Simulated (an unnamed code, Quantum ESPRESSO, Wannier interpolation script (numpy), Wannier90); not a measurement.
# Spin Hall response of 2H MoTe2 monolayer

How well does 2H MoTe2 monolayer turn a charge current into a spin current?

Program: the unnamed code. Level of theory: PBE, plane waves, spinors with spin–orbit coupling; Wannier interpolation. Results are calculated unless marked as measured.

### 1. Starting point

The cell holds 3 atoms: 1 Mo and 2 Te. Its edges and angles: a = 3.720 Å, b = 3.720 Å, c = 16.780 Å, α = 90.0°, β = 90.0°, γ = 120.0°. own sheet built from covalent radii, 13 A of vacuum; start for a relaxation. Vacuum lies along c.

 

### 2. Coarse relaxation

The built sheet is only a guess, so atoms and in-plane cell are relaxed first, cheaply: no spin–orbit coupling and a coarse mesh. The height of the cell is held.

input.yaml reads:

```yaml
crystal:
  lattice:
    - [3.72008, 0.0, 0.0]
    - [-1.86004, 3.221684, 0.0]
    - [0.0, 0.0, 16.78]
  atoms:
    - { symbol: Mo, position: [0.0, 0.0, 0.5] }
    - { symbol: Te, position: [0.33333333, 0.66666667, 0.61269172] }
    - { symbol: Te, position: [0.33333333, 0.66666667, 0.38730828] }
kpoints:
  mp_grid: { grid: [5, 5, 1] }
scf:
  occupations: { method: fermi_dirac, width: 0.05 }
  max_iter: 100
hamiltonian:
  xc: pbe
relax:
  adjacent_minimum: "off"
  f_tol: 0.05
  max_steps: 40
  cell: { fix: [c, alpha, beta] }
```

Run with:

```bash
dft run input.yaml --threads 4 --pin off --max-ram 10240MiB --backend cpu --events-out ev --progress --plain --runs-dir out
```

Numbers of over 12 decimals in the logs are rounded to 6 here.

Log:

```text
Engine: dft, x86_64-unknown-linux-gnu
Pseudopotentials: kind: paw
Pseudopotential: Mo, paw, valence charge 14, recommended cutoff 420 eV (normal), Mo.paw
Pseudopotential: Te, paw, valence charge 16, recommended cutoff 420 eV (normal), Te.paw
Functional definition: PBE
  parameter kappa = 0.804
  parameter beta = 0.066725
  exchange = pbe_x(kappa = kappa, mu = beta*pi^2/3)
[...]
F+E_penalty+E_count = -18916.72429809 eV   max|allowed force component| = 3.615e-3 eV/Å   (the final SCF, on the basis selected at the relaxed cell)
  cell:  # Å, volume = 183.9133 Å³
    - [3.557503, 0.0, 0.0]
    - [-1.778752, 3.080888, 0.0]
    - [0.0, 0.0, 16.78]
  atoms:
    - { symbol: Mo, position: [3.700743442989876e-17, 3.2895496857430804e-17, 0.5] }
    - { symbol: Te, position: [0.333333, 0.666667, 0.607658] }
    - { symbol: Te, position: [0.333333, 0.666667, 0.392342] }
[key lines of the parts left out:]
SCF converged after 7 iterations
Free energy (F): -18916.724298 eV
Fermi energy:    2.676072 eV
P = ⅓ Tr σ = 0.0086 GPa (0.086 kbar)
```

Elapsed: 4.7 s, on 4 threads of Intel Xeon Platinum 8488C (Sapphire Rapids), shared host; peak memory 0.53 GiB; 13 s of CPU time.

The steps of the relaxation:

| step | energy less that of the first step (eV) | largest force component (eV/Å) | pressure (GPa) | volume (Å³) |
| --- | --- | --- | --- | --- |
| 1 | 0.0000 | 1.5094 | -4.00 | 201.11 |
| 2 | -0.2289 | 1.1590 | 0.96 | 193.35 |
| 3 | -0.3560 | 0.1784 | -0.09 | 181.80 |
| 4 | -0.3607 | 0.0261 | -0.06 | 184.08 |
| 5 | -0.3607 | 0.0033 | 0.01 | 183.91 |
| 6* | -0.3595 | 0.0036 | 0.01 | 183.91 |

Relaxation steps marked * repeat the geometry before them on a plane-wave basis chosen anew for their cell, so energy and pressure can jump there.

The run keeps the 12 symmetry operations that it works with, so distortions that break them were not tested.

| cell as run | before | after | change |
| --- | --- | --- | --- |
| a (Å) | 3.720 | 3.558 | -4.4 % |
| b (Å) | 3.720 | 3.558 | -4.4 % |

The atoms that moved most (Å, along periodic axes as changes of fractional coordinates times the final cell, across vacuum about the mean position):

| atom | dx | dy | dz | length |
| --- | --- | --- | --- | --- |
| Te3 | 0.000 | 0.000 | 0.084 | 0.084 |
| Te2 | 0.000 | 0.000 | -0.084 | 0.084 |

Final coordinates:

```cif
data_structure
_symmetry_space_group_name_H-M 'P 1'
_symmetry_Int_Tables_number 1
_cell_length_a 3.5575
_cell_length_b 3.5575
_cell_length_c 16.7800
_cell_angle_alpha 90.000
_cell_angle_beta 90.000
_cell_angle_gamma 120.000
_cell_volume 183.91
loop_
_atom_site_label
_atom_site_type_symbol
_atom_site_fract_x
_atom_site_fract_y
_atom_site_fract_z
_atom_site_occupancy
Mo1 Mo 0.00000 0.00000 0.50000 1
Te2 Te 0.33333 0.66667 0.60766 1
Te3 Te 0.33333 0.66667 0.39234 1
```

### 3. Relaxation

A finer mesh and a tighter force limit carry the relaxation on; a new start also renews the basis for the changed cell.

input.yaml reads:

```yaml
crystal:
  lattice:
    - [3.557503031, 0.0, 0.0]
    - [-1.7787515155, 3.0808879989, 0.0]
    - [0.0, 0.0, 16.78]
  atoms:
    - { symbol: Mo, position: [0.0, 0.0, 0.5] }
    - { symbol: Te, position: [0.3333333333, 0.6666666667, 0.6076575196] }
    - { symbol: Te, position: [0.3333333333, 0.6666666667, 0.3923424804] }
kpoints:
  mp_grid: { grid: [8, 8, 1] }
scf:
  occupations: { method: fermi_dirac, width: 0.05 }
  max_iter: 100
hamiltonian:
  xc: pbe
relax:
  adjacent_minimum: "off"
  f_tol: 0.01
  max_steps: 60
  cell: { fix: [c, alpha, beta] }
```

Log:

```text
[...]
Crystal: 3 atoms, lattice volume = 183.913 Å³
Basis set: ecut = 420 eV, 3543 PW (Γ), exchange–correlation on 48×48×240 points (8 copies of the dense FFT grid, shifted against one another)
Bands: 28, of which v1, the nominal top of the filled ones, is band 23 counted from 1 (22 counted from 0)
Symmetry: 12 space group operations
[...]
k-points: 10 of 64 (time reversal used)
[...]
P = ⅓ Tr σ = -0.0165 GPa (-0.165 kbar)
--- Relaxed structure (1 steps of the walk, 1 accepted, 1 SCFs on fresh bases) ---
[...]
cell:  # Å, volume = 183.9133 Å³
    - [3.557503, 0.0, 0.0]
    - [-1.778752, 3.080888, 0.0]
    - [0.0, 0.0, 16.78]
  atoms:
    - { symbol: Mo, position: [0.0, -2.8783559898885975e-17, 0.5] }
    - { symbol: Te, position: [0.333333, 0.666667, 0.6076575196] }
    - { symbol: Te, position: [0.333333, 0.666667, 0.392342] }
[key lines of the parts left out:]
SCF converged after 6 iterations
Free energy (F): -18916.729169 eV
Fermi energy:    2.678387 eV
```

The job ended after 1.8 s (4 threads; peak memory 0.53 GiB; 6 s of CPU time).

Little changed from the start: no atom moved by 0.005 Å and no cell edge by 0.1 %.

The relaxations use PAW potentials, the runs below norm-conserving ones.

### 4. Self-consistent run

Without spin–orbit coupling the spin Hall conductivity of a non-magnetic crystal vanishes, so the run uses two-component states. It also sets the energy scale for the windows of the Wannier step. A path through the zone is solved too, as a test for the model.

input.yaml reads:

```yaml
crystal:
  lattice:
    - [3.557503031, 0.0, 0.0]
    - [-1.7787515155, 3.0808879989, 0.0]
    - [0.0, 0.0, 16.78]
  atoms:
    - { symbol: Mo, position: [0.0, 0.0, 0.5] }
    - { symbol: Te, position: [0.3333333333, 0.6666666667, 0.6076575196] }
    - { symbol: Te, position: [0.3333333333, 0.6666666667, 0.3923424804] }
kpoints:
  mp_grid: { grid: [7, 7, 1] }
  band_path:
    path:
      - [0.0, 0.0, 0.0]
      - [0.5, 0.0, 0.0]
      - [0.3333333333, 0.3333333333, 0.0]
      - [0.0, 0.0, 0.0]
    npoints: 15
scf:
  occupations: { method: fermi_dirac, width: 0.05 }
  n_extra_bands: 12
  max_iter: 120
hamiltonian:
  xc: pbe
  pseudopotentials: { kind: nc_fr }
magnetization:
  noncollinear: true
  spin_orbit: true
basis:
  ecutwfc: 870.0
output:
  write_bands: true
  eigenvalues: true
checkpoint:
  write: ck
```

Log:

```text
Warning: basis.ecutwfc = 870 eV is below the records' recommended 1088.45545 eV, and the density's cutoff is lower with it unless basis.ecutrho_ratio is high enough to keep the records' density cutoff: compare with a run at a higher cutoff
[...]
non-collinear run that drives no moment, with spin-orbit: no starting moment large enough to seed its density (crystal.atoms[].spin), no starting occupations that ask for one, no magnetisation constraint and no magnetic field, so the semilocal B_xc is pinned to zero
Crystal: 3 atoms, lattice volume = 183.913 Å³
Basis set: ecut = 870 eV, 10755 PW (Γ)
Bands: 58, of which v1, the nominal top of the filled ones, is band 46 counted from 1 (45 counted from 0)
Symmetry: 12 space group operations + 12 with time reversal
[...]
k-points: 8 of 49 (time reversal used)
Projection manifold: j_resolved (fully-relativistic pseudo-atomic orbitals)
[...]
SCF iter   1: F=—  HF=-7613.341758 eV  |F-HF|=—  |Δ(HF+E_count)|=         —  Δρ=3.27e-2  dr2=2.60e0  dr2_m=0.00e0 (ungated)  ethr=3.10e-3  |M|=0.00e0 ∫|m|=0.00e0 μB  |m|>n=0.0e0 m-floor=0.0e0 τ_xc=0.0e0  β_m=0.30  ⟨swp⟩=13.4  Hψ=2782  notcnv=0  defer=5
[...]
spin=Noncollinear: Resta preconditioning applied to the charge; magnetization (m_x, m_y, m_z) channels mix plain (no charge-response kernel on spin).
SCF iter   2: F=—  HF=-7612.878708 eV  |F-HF|=—  |Δ(HF+E_count)|=   4.63e-1  Δρ=1.46e-2  dr2=8.99e-1  dr2_m=0.00e0 (ungated)  ethr=3.10e-3  |M|=0.00e0 ∫|m|=0.00e0 μB  |m|>n=0.0e0 m-floor=0.0e0 τ_xc=0.0e0  β_m=0.35  ⟨swp⟩=3.0  Hψ=750  notcnv=0  defer=20
[...]
SCF iter   8: F=-7612.677975 eV  HF=-7612.677975 eV  |F-HF|=2.13e-8  |Δ(HF+E_count)|=   3.39e-7  Δρ=4.96e-6  dr2=7.39e-8  dr2_m=0.00e0 (ungated)  ethr=2.17e-10  |M|=0.00e0 ∫|m|=0.00e0 μB  |m|>n=0.0e0 m-floor=0.0e0 τ_xc=0.0e0  ⟨swp⟩=14.8  Hψ=2499  notcnv=0
SCF 1 converged in 8 iterations: F = -7612.677975 eV  dr2 = 7.39e-8
NSCF: frozen V_eff on 46 k-points
SCF converged after 8 iterations
Magnetization: |M| = 0.0000 μB,  M = (+0.0000, +0.0000, +0.0000) μB
Absolute magnetization: 0.0000 μB (∫|m|)
  site 0: m = (+0.0000, +0.0000, +0.0000) μB, |m| = 0.0000 μB  (R = 1.13 Å)
  site 1: m = (+0.0000, +0.0000, +0.0000) μB, |m| = 0.0000 μB  (R = 1.13 Å)
  site 2: m = (+0.0000, +0.0000, +0.0000) μB, |m| = 0.0000 μB  (R = 1.13 Å)
Free energy (F): -7612.677975 eV
[...]
Internal energy: -7612.677974 eV  (E = F + TS)
E sigma→0 (E₀):  -7612.677975 eV
Entropy (-TS):   -0.000001 eV (-0.000 meV/atom)
Fermi energy:    2.840553 eV
[...]
--- Band table (eV; the first three rows and the last of 8) ---
  k-point 0: bands = [... 42 lower, 1.5012, 1.5012, 1.8570, 1.8570, 4.9546, 4.9546, 5.2610, 5.2610, ... 8 higher]
  k-point 1: bands = [... 42 lower, 1.4935, 1.4935, 1.8047, 1.8047, 4.3649, 4.3649, 4.4724, 4.4724, ... 8 higher]
  k-point 2: bands = [... 42 lower, 1.3609, 1.3609, 1.4814, 1.4814, 3.7089, 3.7089, 4.1829, 4.1829, ... 8 higher]
  k-point 7: bands = [... 42 lower, 0.6531, 0.6737, 2.0220, 2.2176, 3.4929, 3.5083, 4.1999, 4.2713, ... 8 higher]
```

Elapsed: 45 s, on 4 threads; peak memory 2.4 GiB; 2.9 min of CPU time.

Reading the cycles: dr2 is the Hartree energy of the density residual (eV), the measure of convergence; HF is the Harris–Foulkes estimate of the energy, which meets the free energy F at convergence.

Read from the output:

* Fermi energy: 2.841 eV
* gap, the smaller of mesh and path: 0.938 eV

The run, held to time reversal, converged; its Fermi energy lies at 2.84 eV on this program's zero.

The cutoff lies under the one recommended for these potentials, to save time; total energies need not be converged at it.

### 5. Topological invariants

The run restarts from the converged density, follows the filled states over planes of the zone, and reads parities where the symmetry of the state allows it.

input.yaml, the sections that differ from step 4:

```yaml
kpoints:
  mp_grid: { grid: [7, 7, 1] }
checkpoint:
  read: ck
output:
  topological_invariants: true
# crystal, scf, hamiltonian, magnetization, basis: as in step 4
```

Log:

```text
[...]
Crystal: 3 atoms, lattice volume = 183.913 Å³
Basis set: ecut = 870 eV, 10755 PW (Γ)
Bands: 58, of which v1, the nominal top of the filled ones, is band 46 counted from 1 (45 counted from 0)
Symmetry: 12 space group operations + 12 with time reversal
[...]
k-points: 8 of 49 (time reversal used)
[...]
--- Topological invariants of the lowest 46 bands, as many as the electrons (of this functional, at the state reached) ---
  two sampled axes: the sheet's index is ν = 0
  bands 46 and 47 are separated throughout the plane, as estimated from the states at the SCF's k-points
  smallest direct gap kept (no minimum is searched for): 0.9386 eV, known to 1.3e-3 eV, at k = (0.3319, 0.3319, 0.0000) in reciprocal vectors
  plane       ν
  k3 = 0      0
[key lines of the parts left out:]
Converged-ψ floor refinement (derivative, response, wavefunction or occupation consumer): ⟨swp⟩=9.0  Hψ=3785  notcnv=0
SCF converged after 3 iterations
Magnetization: |M| = 0.0000 μB,  M = (+0.0000, +0.0000, +0.0000) μB
Free energy (F): -7612.677975 eV
Fermi energy:    2.840691 eV
```

Elapsed: 39 s, on 4 threads; peak memory 2.1 GiB; 2.4 min of CPU time.

Planes of the zone:

```
normal   place  result
    b3  centre   ν = 0
```

The Z₂ index is 0: no edge states are protected by time reversal.

[end of part 1 of 2]

[Logs and program files are shortened in this print: banners, set-up blocks, solver, clock and traceback lines can be left out without a mark of their own.]

[Logs are printed without paths, hosts, clocks, repeated set-up lines and the standing remarks that a program may print on its own settings, such as how far it seeks lower states.]

[Hosts, paths, dates, database ids (printed as entryN), source tags and the programs' standing remarks are cut or masked in the printed files.]

[Where a cell is said to come from a database of computed structures, the database is the Materials Project.]

[Lattice constants of own cells that a recipe calls measured were typed without a cited source.]

[This study's Quantum ESPRESSO runs used version 7.5.]
